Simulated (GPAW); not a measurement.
ZrS2 (1T monolayer), treated twice.

The cell holds 3 atoms: 1 Zr and 2 S. Its edges and angles: a = 3.596 Å, b = 3.596 Å, c = 14.300 Å, α = 90.0°, β = 90.0°, γ = 120.0°. Vacuum lies along c.

```xyz
3
Lattice="3.5958 0.0000 0.0000 -1.7979 3.1140 0.0000 0.0000 0.0000 14.3000" Properties=species:S:1:pos:R:3
Zr    0.0000    0.0000    7.1500
S     0.0000    2.0760    8.5900
S     1.7979    1.0380    5.7100
```

The structure was relaxed with LDA. The runs that relaxed it are not among those shown.

The first (GPAW, one-shot HSE06 on LDA, PAW, 12×12×1 mesh, static) moved the gap on the mesh from 0.95 eV to 2.08 eV.

What gap does the second give (GPAW, one-shot PBE0 on LDA, PAW, 12×12×1 mesh, static)?

2.69 eV, that is +0.61 eV from the first. A hybrid holds a fixed share of exchange, and no screening is computed.

Wall times in the study that this comes from, which may hold more runs than are used here (GPAW, ZrS2, 3 atoms, k-mesh 12×12×1, cutoff 450 eV), all on 16 MPI ranks of Arm Neoverse V2, shared host:

| run | level | wall time |
| --- | --- | --- |
| SCF | LDA | 5.8 s |
| hybrid levels | HSE06 on LDA | 3.3 s |
| hybrid levels | PBE0 on LDA | 3.7 s |

Each time is that of one step. Some steps read the files of earlier runs, which need not all be listed here.

[Paths, hosts, dates, memory and timing lines, banners, echoed tables and standing remarks are left out of the program output.]

[Logs are printed without paths, hosts, clocks, repeated set-up lines and the standing remarks that a program may print on its own settings, such as how far it seeks lower states.]

[Runs of the session that timed out or met a known fault of the program may be left out.]

[Hosts, paths, dates, database ids (printed as entryN), source tags and the programs' standing remarks are cut or masked in the printed files.]
